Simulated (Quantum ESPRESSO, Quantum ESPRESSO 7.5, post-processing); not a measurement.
## 2H-MoSe2 on 2H-MoS2, AA' stacking: a series in the field along the normal

Aim: how the results for 2H-MoSe2 on 2H-MoS2, AA' stacking change with the field along the normal.

Method: plane-wave DFT, PBE, GBRV ultrasoft pseudopotentials (geometry by pw.x at PBE-D3(BJ), GBRV ultrasoft), in Quantum ESPRESSO 7.5.

Report form: the programs' logs are mostly left out.

## (1) Starting point

The cell holds 6 atoms: 2 S, 2 Mo and 2 Se. Its edges and angles: a = 3.250 Å, b = 3.250 Å, c = 26.994 Å, α = 90.0°, β = 90.0°, γ = 120.0°. Vacuum lies along c.

Set-up: Cell and atoms are relaxed without a field with a D3(BJ) correction and then held. Sawtooth field with dipole correction, 17 Å of vacuum in the starting cell, Fermi-Dirac smearing of 0.002 Ry; bands along a path at each field.

Members -0.05, 0.1, -0.1, 0.2, -0.2, 0.3 and -0.3 took the same steps and show in the table alone.

## (2) Variable-cell relaxation of the reference

What the set-up leaves free in this member is relaxed.

ref.relax.in

```
&control
  prefix = 'ref.relax'
  outdir = './out'
  pseudo_dir = './pseudo'
  nstep = 80
  forc_conv_thr = 0.0004
  calculation = 'vc-relax'
  etot_conv_thr = 1e-06
/
&system
  ibrav = 0
  nat = 6
  ntyp = 3
  ecutwfc = 50
  ecutrho = 250
  vdw_corr = 'grimme-d3'
  dftd3_version = 4
  occupations = 'smearing'
  smearing = 'fd'
  degauss = 0.004
/
&electrons
  conv_thr = 1e-09
  mixing_beta = 0.4
  electron_maxstep = 120
  mixing_mode = 'plain'
/
&ions
/
&cell
  cell_dofree = '2Dxy'
  press_conv_thr = 0.3
/
ATOMIC_SPECIES
  S   32.0600  s_pbe_v1.4.uspp.F.UPF
  Mo  95.9500  mo_pbe_v1.uspp.F.UPF
  Se  78.9710  se_pbe_v1.uspp.F.UPF
CELL_PARAMETERS angstrom
  3.25000000000000 0.00000000000000 0.00000000000000
  -1.62500000000000 2.81458256229943 0.00000000000000
  0.00000000000000 0.00000000000000 26.99366141154990
ATOMIC_POSITIONS crystal
  S   0.333333333300 0.666666666700 0.314888738893
  Mo  0.000000000000 0.000000000000 0.375321402848
  S   0.333333333300 0.666666666700 0.435754066804
  Se  0.000000000000 0.000000000000 0.554300415563
  Mo  0.333333333300 0.666666666700 0.619705838335
  Se  0.000000000000 0.000000000000 0.685111261107
K_POINTS automatic
  12 12 1 0 0 0
```

Command:

```bash
OMP_NUM_THREADS=1 mpirun -n 4 pw.x -nk 4 -in ref.relax.in > ref.relax.out
```

The job ended after 21 min (4 MPI ranks of Arm Neoverse V1, shared host; peak memory 1 GiB).

Relaxation path:

| step | energy less that of the first step (eV) | largest force (eV/Å) | volume (Å³) |
| --- | --- | --- | --- |
| 1 | 0.0000 | 1.5678 | 246.92 |
| 2 | -0.1661 | 1.0149 | 244.35 |
| 3 | -0.2579 | 0.3436 | 241.67 |
| 4 | -0.2670 | 0.0440 | 240.61 |
| 5 | -0.2673 | 0.0467 | 240.78 |
| 6 | -0.2676 | 0.0497 | 240.98 |
| 7 | -0.2680 | 0.0516 | 241.24 |
| 8 | -0.2684 | 0.0500 | 241.55 |
| 9 | -0.2689 | 0.0423 | 241.93 |
| 10 | -0.2695 | 0.0525 | 242.37 |
| 11 | -0.2702 | 0.0720 | 242.80 |
| 12 | -0.2713 | 0.0863 | 243.09 |
| 13 | -0.2731 | 0.0980 | 243.34 |
| 14 | -0.2760 | 0.1052 | 243.54 |
| 15 | -0.2798 | 0.1088 | 243.62 |
| 16 | -0.2826 | 0.0890 | 243.12 |
| 17 | -0.2842 | 0.0622 | 242.44 |
| 18 | -0.2850 | 0.0250 | 241.80 |
| 19 | -0.2850 | 0.0063 | 241.62 |
| 20 | -0.2850 | 0.0028 | 241.63 |
| 21 | -0.2846 | 0.0031 | 241.63 |

| cell as run | before | after | change |
| --- | --- | --- | --- |
| a (Å) | 3.250 | 3.215 | -1.1 % |
| b (Å) | 3.250 | 3.215 | -1.1 % |

The atoms that moved most (Å, along periodic axes as changes of fractional coordinates times the final cell, across vacuum about the mean position):

| atom | dx | dy | dz | length |
| --- | --- | --- | --- | --- |
| S1 | 0.000 | 0.000 | 0.247 | 0.247 |
| Se6 | 0.000 | 0.000 | -0.228 | 0.228 |
| Mo5 | 0.000 | 0.000 | -0.161 | 0.161 |
| Mo2 | 0.000 | 0.000 | 0.161 | 0.161 |
| Se4 | 0.000 | 0.000 | -0.094 | 0.094 |
| S3 | 0.000 | 0.000 | 0.075 | 0.075 |

Final coordinates:

```xyz
6
Lattice="3.2150 0.0000 0.0000 -1.6075 2.7842 0.0000 0.0000 0.0000 26.9937" Properties=species:S:1:pos:R:3
S     0.0000    1.8562    8.7467
Mo    0.0000    0.0000   10.2924
S     0.0000    1.8562   11.8381
Se    0.0000    0.0000   14.8686
Mo    0.0000    1.8562   16.5670
Se    0.0000    0.0000   18.2655
```

 The last row is no step: it is a fresh SCF in the final cell with a new plane-wave basis, +0 meV from the row before.

Numbers from this step:

- free energy: -5640.6858 eV
- Fermi energy: 2.672 eV

## (3) Self-consistent run, 0 V/Å

The self-consistent run of this member.

Level of this step: plane-wave DFT, PBE, GBRV ultrasoft pseudopotentials (Quantum ESPRESSO 7.5).

m0.scf.in

```
&control
  prefix = 'm0.scf'
  outdir = './out'
  pseudo_dir = './pseudo'
  calculation = 'scf'
  tprnfor = .true.
  tefield = .true.
  dipfield = .true.
/
&system
  ibrav = 0
  nat = 6
  ntyp = 3
  ecutwfc = 40
  ecutrho = 200
  occupations = 'smearing'
  smearing = 'fd'
  degauss = 0.002
  edir = 3
  emaxpos = 0.97
  eopreg = 0.04
  eamp = 0.0
  nbnd = 32
/
&electrons
  conv_thr = 1e-09
  mixing_beta = 0.4
  electron_maxstep = 120
  mixing_mode = 'plain'
/
ATOMIC_SPECIES
  S   32.0600  s_pbe_v1.4.uspp.F.UPF
  Mo  95.9500  mo_pbe_v1.uspp.F.UPF
  Se  78.9710  se_pbe_v1.uspp.F.UPF
CELL_PARAMETERS angstrom
  3.21497119400000 0.00000000000000 0.00000000000000
  -1.60748559700000 2.78424672600000 0.00000000000000
  0.00000000000000 0.00000000000000 26.99366141200000
ATOMIC_POSITIONS crystal
  S   0.333333333300 0.666666666700 0.324026343700
  Mo  0.000000000000 0.000000000000 0.381291358100
  S   0.333333333300 0.666666666700 0.438550597000
  Se  0.000000000000 0.000000000000 0.550817690300
  Mo  0.333333333300 0.666666666700 0.613735220100
  Se  0.000000000000 0.000000000000 0.676660514300
K_POINTS automatic
  12 12 1 0 0 0
```

Command:

```bash
OMP_NUM_THREADS=1 mpirun -n 4 pw.x -nk 4 -in m0.scf.in > m0.scf.out
```

Wall time 3.1 min (4 MPI ranks); peak memory 0.84 GiB.

Read from the output:

| Item | Value |
| --- | --- |
| free energy | -5638.4134 eV |
| Fermi energy | 2.658 eV |
| dipole along the normal | 0.006038 e·Å |
| valence top, on the run's zero | 2.226 eV |
| conduction bottom, on the run's zero | 3.083 eV |
| gap by band count | 0.8561 eV |

## (4) Electrostatic potential, 0 V/Å

plot_num = 11 writes the bare and Hartree potential, from which vacuum levels or, in a crystal, the mean potential are read.

m0.pot.in

```
&inputpp
  prefix = 'm0.scf'
  outdir = './out'
  filplot = 'm0.pot.dat'
  plot_num = 11
/
```

Command:

```bash
OMP_NUM_THREADS=1 mpirun -n 4 pp.x -in m0.pot.in > m0.pot.out
```

The job ended after 1.2 s (4 MPI ranks; peak memory 0.1 GiB; 4.5 s of CPU time).

Numbers from this step:

- slope of the potential above: 4.25e-5 eV/Å
- upper vacuum line continued to the top atoms, over the valence top: 5.203 eV
- slope of the potential below: -2.02e-5 eV/Å
- lower vacuum line continued to the bottom atoms, over the valence top: 5.325 eV
- vacuum level at the upper face over the valence top of the mesh: 5.203 eV
- vacuum level at the lower face over the valence top of the mesh: 5.325 eV

The potential energy, planar mean oscillates, so the rows of the table below give means over windows of 1 Å about each position, cut where the curve ends. Its maxima inside the range that stand out by 2 % of the span (Å: eV): 9.4: -6.40, 11.1: -6.43, 13.3: 4.26, 15.6: -4.98, 17.4: -4.98. Its minima: 8.8: -13.5, 10.3: -26.9, 11.8: -13.6, 14.8: -17.2, 16.5: -26.3, 18.2: -17.2.

Electrostatic potential energy of an electron, with the sawtooth; zero at the highest filled level of the SCF mesh. Potential energy, planar mean against z; means over each step:

z (Å), potential energy, planar mean (eV) and a bar from the least value:
```
        0        5.3 ##############################
        1        5.3 ##############################
        2        5.3 ##############################
        3        5.3 ##############################
        4        5.3 ##############################
        5        5.3 ##############################
        6        5.3 ##############################
        7        5.0 ##############################
        8       -1.0 ######################
        9      -10.5 ###########
       10      -19.1 
       11      -11.7 #########
       12       -9.7 ############
       13        3.1 ###########################
       14       -0.7 #######################
       15      -13.5 #######
       16      -12.9 ########
       17      -15.6 ####
       18      -12.5 ########
       19       -2.9 ####################
       20        4.7 #############################
       21        5.2 ##############################
       22        5.2 ##############################
       23        5.2 ##############################
       24        5.2 ##############################
       25        5.2 ##############################
       26        5.2 ##############################
```

## (5) Bands along a path, 0 V/Å

Bands along a path place the edges.

m0.bands.in, as its differences from the input of step 3:

```diff
@@ -1,7 +1,6 @@
 &control
-  prefix = 'm0.scf'
+  prefix = 'm0.bands'
   outdir = './out'
   pseudo_dir = './pseudo'
-  calculation = 'scf'
-  tprnfor = .true.
+  calculation = 'bands'
   tefield = .true.
@@ -25,6 +24,6 @@
 &electrons
-  conv_thr = 1e-09
+  conv_thr = 1e-07
   mixing_beta = 0.4
   electron_maxstep = 120
-  mixing_mode = 'plain'
+  mixing_mode = 'local-TF'
 /
@@ -45,3 +44,7 @@
   Se  0.000000000000 0.000000000000 0.676660514300
-K_POINTS automatic
-  12 12 1 0 0 0
+K_POINTS crystal_b
+4
+  0.0000000000 0.0000000000 0.0000000000 10
+  0.5000000000 0.0000000000 0.0000000000 10
+  0.3333333333 0.3333333333 0.0000000000 10
+  0.0000000000 0.0000000000 0.0000000000 1
```

Command:

```bash
cp -r out/m0.scf.save out/m0.bands.save
cp out/m0.scf.xml out/m0.bands.xml
OMP_NUM_THREADS=1 mpirun -n 4 pw.x -nk 4 -in m0.bands.in > m0.bands.out
```

Run time: 53 s. Hardware: 4 MPI ranks; peak memory 0.42 GiB.

This step gave:

| Item | Value |
| --- | --- |
| valence top, on the run's zero | 2.227 eV |
| conduction bottom, on the run's zero | 3.082 eV |
| gap by band count | 0.8553 eV |

Band numbers count within the set of bands kept for display. The electronic bands at the labelled points (eV, zero at the highest filled level of the SCF mesh; v1 is the highest filled band, c1 the lowest empty one):

| point | v4 | v3 | v2 | v1 | c1 | c2 | c3 | c4 |
| --- | --- | --- | --- | --- | --- | --- | --- | --- |
| Γ | -0.95 | -0.95 | -0.74 | -0.02 | 2.01 | 2.01 | 2.30 | 2.30 |
| halfway | -1.47 | -1.30 | -1.17 | -0.96 | 1.48 | 1.64 | 1.87 | 2.23 |
| M | -1.76 | -1.28 | -0.81 | -0.43 | 1.46 | 1.97 | 2.19 | 2.51 |
| halfway | -2.31 | -2.09 | -1.02 | -0.23 | 1.34 | 2.05 | 2.27 | 2.67 |
| K | -2.64 | -2.31 | -0.72 | 0.00 | 0.86 | 1.78 | 2.13 | 2.69 |
| halfway | -1.64 | -1.43 | -1.09 | -0.71 | 1.18 | 1.57 | 1.80 | 2.01 |
| Γ | -0.95 | -0.95 | -0.74 | -0.02 | 2.01 | 2.01 | 2.30 | 2.30 |

Along this path the valence top lies at K and the conduction bottom at K. The valence levels at K and Γ lie only 0.02 eV apart, so strain, functional or spin-orbit coupling can change their order; in real monolayers of this family spin-orbit coupling lifts K.

## (6) Ground state, 0.05 V/Å

m1.scf.in, as its differences from the input of step 3:

```diff
@@ -1,3 +1,3 @@
 &control
-  prefix = 'm0.scf'
+  prefix = 'm1.scf'
   outdir = './out'
@@ -21,3 +21,3 @@
   eopreg = 0.04
-  eamp = 0.0
+  eamp = 0.00097235
   nbnd = 32
@@ -29,2 +29,3 @@
   mixing_mode = 'plain'
+  startingpot = 'file'
 /
```

Command:

```bash
cp -r out/m0.scf.save out/m1.scf.save
OMP_NUM_THREADS=1 mpirun -n 4 pw.x -nk 4 -in m1.scf.in > m1.scf.out
```

Elapsed: 2.1 min, on 4 MPI ranks; peak memory 0.84 GiB.

This step gave:

```
free energy                          : -5638.4144 eV
Fermi energy                         : 2.666 eV
dipole along the normal              : 0.03292 e·Å
valence top, on the run's zero       : 2.257 eV
conduction bottom, on the run's zero : 3.072 eV
gap by band count                    : 0.8152 eV
```

## (7) Self-consistent run, 0.4 V/Å

m9.scf.in, as its differences from the input of step 6:

```diff
@@ -1,3 +1,3 @@
 &control
-  prefix = 'm1.scf'
+  prefix = 'm9.scf'
   outdir = './out'
@@ -21,3 +21,3 @@
   eopreg = 0.04
-  eamp = 0.00097235
+  eamp = 0.00777876
   nbnd = 32
```

Command:

```bash
cp -r out/m0.scf.save out/m9.scf.save
OMP_NUM_THREADS=1 mpirun -n 4 pw.x -nk 4 -in m9.scf.in > m9.scf.out
```

The job ended after 4.5 min (4 MPI ranks; peak memory 0.84 GiB).

Numbers from this step:

| Quantity | Value |
| --- | --- |
| free energy | -5638.4588 eV |
| Fermi energy | 2.730 eV |
| dipole along the normal | 0.2207 e·Å |
| valence top, on the run's zero | 2.462 eV |
| conduction bottom, on the run's zero | 2.998 eV |
| gap by band count | 0.5360 eV |

## (8) Self-consistent run, -0.4 V/Å

m10.scf.in, as its differences from the input of step 7:

```diff
@@ -1,3 +1,3 @@
 &control
-  prefix = 'm9.scf'
+  prefix = 'm10.scf'
   outdir = './out'
@@ -21,3 +21,3 @@
   eopreg = 0.04
-  eamp = 0.00777876
+  eamp = -0.00777876
   nbnd = 32
```

Command:

```bash
cp -r out/m0.scf.save out/m10.scf.save
OMP_NUM_THREADS=1 mpirun -n 4 pw.x -nk 4 -in m10.scf.in > m10.scf.out
```

Run time: 3.6 min. Hardware: 4 MPI ranks; peak memory 0.84 GiB.

Numbers from this step:

```
free energy                          : -5638.4538 eV
Fermi energy                         : 2.650 eV
dipole along the normal              : -0.2081 e·Å
valence top, on the run's zero       : 2.158 eV
conduction bottom, on the run's zero : 3.161 eV
gap by band count                    : 1.003 eV
```

## (9) The series side by side

The series in one table, energies over the lowest:

| the field along the normal | dipole (e Å) | gap along the path (eV) | upper vacuum line at the top atoms, over the zero (eV) | lower vacuum line at the bottom atoms, over the zero (eV) | energy (eV) |
| --- | --- | --- | --- | --- | --- |
| -0.4 V/Å | -0.2081 | 1.003 | 5.487 | 5.088 | 0.0049 |
| -0.3 V/Å | -0.1546 | 0.9763 | 5.424 | 5.155 | 0.0231 |
| -0.2 V/Å | -0.1011 | 0.9463 | 5.36 | 5.221 | 0.0358 |
| -0.1 V/Å | -0.04741 | 0.9134 | 5.291 | 5.285 | 0.0433 |
| -0.05 V/Å | -0.02074 | 0.895 | 5.258 | 5.315 | 0.0450 |
| 0 V/Å | 0.006038 | 0.8553 | 5.203 | 5.325 | 0.0453 |
| 0.05 V/Å | 0.03292 | 0.8158 | 5.145 | 5.334 | 0.0443 |
| 0.1 V/Å | 0.05965 | 0.7744 | 5.089 | 5.343 | 0.0420 |
| 0.2 V/Å | 0.1133 | 0.6945 | 4.977 | 5.363 | 0.0334 |
| 0.3 V/Å | 0.1669 | 0.6137 | 4.867 | 5.385 | 0.0194 |
| 0.4 V/Å | 0.2207 | 0.5366 | 4.757 | 5.41 | 0.0000 |

## (10) Worked from the printed numbers

4πα/A = 180.95 × 0.5355 e Å²/V / 8.951 Å² = 10.83 Å.

In linear response the energy changes by −(p₀ + p)E/2: at 0.2 V/Å, −(0.0060 + 0.1133) × 0.2/2 = -0.0119 eV; the runs give -0.0119 eV.

## (11) Outcome

| Quantity | Value |
| --- | --- |
| 4πα/A from the weak fields | 10.83 Å |
| gap along the path, at -0.4 V/Å and at 0.4 V/Å | 1.00, 0.54 eV |
| upper vacuum line at the top atoms, over the zero, at -0.4 V/Å and at 0.4 V/Å | 5.49, 4.76 eV |
| lower vacuum line at the bottom atoms, over the zero, at -0.4 V/Å and at 0.4 V/Å | 5.09, 5.41 eV |

The series holds 11 members; 4πα/A from the weak fields: 10.83 Å (PBE, GBRV ultrasoft). The strongest fields leave the weak-field line by 0.2 % of the induced dipole. From -0.4 V/Å to 0.4 V/Å the gap along the path falls from 1.00 to 0.54 eV. From -0.4 V/Å to 0.4 V/Å the upper vacuum line at the top atoms, over the zero falls from 5.49 to 4.76 eV. From -0.4 V/Å to 0.4 V/Å the lower vacuum line at the bottom atoms, over the zero rises from 5.09 to 5.41 eV. Ions are held; semilocal gaps are too small; in strong fields empty levels can belong to the vacuum; one stacking. The layers share one strained lattice.

[Logs are printed without paths, hosts, clocks, repeated set-up lines and the standing remarks that a program may print on its own settings, such as how far it seeks lower states.]

[Hosts, paths, dates, database ids (printed as entryN), source tags and the programs' standing remarks are cut or masked in the printed files.]

[Maps of the electrostatic potential energy from the unnamed code leave out the sawtooth potential of an applied field or a dipole correction, so their vacuum need not be flat; planar profiles and work functions include it.]
